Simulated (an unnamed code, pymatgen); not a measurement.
## Powder indexing, worked

The list is the powder pattern of one crystalline phase, taken with neutrons of λ = 1.494 Å. It contains Tl, Y and Ge. Its calculated density is 8.46 g/cm³.

Simulated with pymatgen: kinematic powder neutron diffraction, constant wavelength, bound coherent scattering lengths of natural elements, Lorentz factor 1/(sin² θ cos θ), nuclear scattering alone; isotropic B of 0.14 Å² (Tl), 0.21 Å² (Y) and 0.25 Å² (Ge). Listed are lines of intensity 1 or more between 5° and 80°, the first 28.

| 2θ (°) | I |
| --- | --- |
| 21.394 | 7.8 |
| 24.027 | 10.7 |
| 27.406 | 7.7 |
| 29.189 | 2.2 |
| 31.640 | 100.0 |
| 36.386 | 11.9 |
| 36.763 | 33.4 |
| 38.152 | 21.5 |
| 41.752 | 46.7 |
| 47.308 | 3.5 |
| 47.380 | 3.4 |
| 47.845 | 19.4 |
| 48.747 | 11.6 |
| 49.201 | 3.2 |
| 50.668 | 5.0 |
| 56.559 | 21.8 |
| 56.828 | 30.8 |
| 58.236 | 9.0 |
| 60.142 | 1.3 |
| 60.523 | 24.7 |
| 64.965 | 1.0 |
| 65.343 | 23.2 |
| 66.082 | 7.1 |
| 66.457 | 8.1 |
| 67.676 | 1.6 |
| 69.914 | 51.0 |
| 70.643 | 26.9 |
| 72.715 | 14.9 |

**Task.** Index the lines, give the cell and say what the absences tell of the space group.

The lines index on tetragonal axes, where 1/d² = (h² + k²)/a² + l²/c². Least squares over the listed lines gives 1/a² = 0.056890 and 1/c² = 0.004853 Å⁻².

```
2θ (°)  1/d² obs  hkl  1/d² calc
21.394   0.06174  101    0.06174
24.027   0.07764  004    0.07764
27.406   0.10057  103    0.10056
29.189   0.11378  110    0.11378
31.640   0.13319  112    0.13319
36.386   0.17469  006    0.17469
36.763   0.17821  105    0.17821
38.152   0.19142  114    0.19142
41.752   0.22756  200    0.22756
47.308   0.28847  116    0.28847
47.380   0.28930  211    0.28930
47.845   0.29467  107    0.29467
48.747   0.30521  204    0.30520
49.201   0.31056  008    0.31057
```

(The table shows the first 14 lines; the rest index alike.) Cell: a = 4.1926 Å, c = 14.3553 Å; volume 252.3 Å³.

All indices obey h+k+l=2n, so the lattice is body-centred (I). The space group sets no further condition on zones or rows. Absences alone leave I4, I-4, I4/m, I422, I4mm, I-4m2, I-42m and I4/mmm; intensities must choose among them.

The cell's mass is ρV/1.6605 = 1286 u, which 2 × YTl2Ge2 (642.95 u each) matches.

Structure used (YTl₂Ge₂, I4/mmm (no. 139)):

```csv
site,atom,x,y,z
4d,Tl,0,1/2,1/4
2a,Y,0,0,0
4e,Ge,0,0,0.4156
```

The structure is made up (other elements in a known structure type) and was relaxed with DFT (PBEsol) in that symmetry; it need not be stable.

Wall times of the underlying runs (YTl2Ge2), all on 4 threads of Intel Xeon Platinum 8375C at 2.90GHz (Ice Lake), shared host:

| program | run | level | atoms | k-mesh | cutoff | wall time |
| --- | --- | --- | --- | --- | --- | --- |
| pymatgen | neutron powder pattern | – | – | – | – | 1.6 s |
| unnamed code | cell relaxation | PBEsol | 5 | 8×8×8 | 420 eV | 40 s |

[Logs are printed without paths, hosts, clocks, repeated set-up lines and the standing remarks that a program may print on its own settings, such as how far it seeks lower states.]

[A formula made up here can match a known compound.]
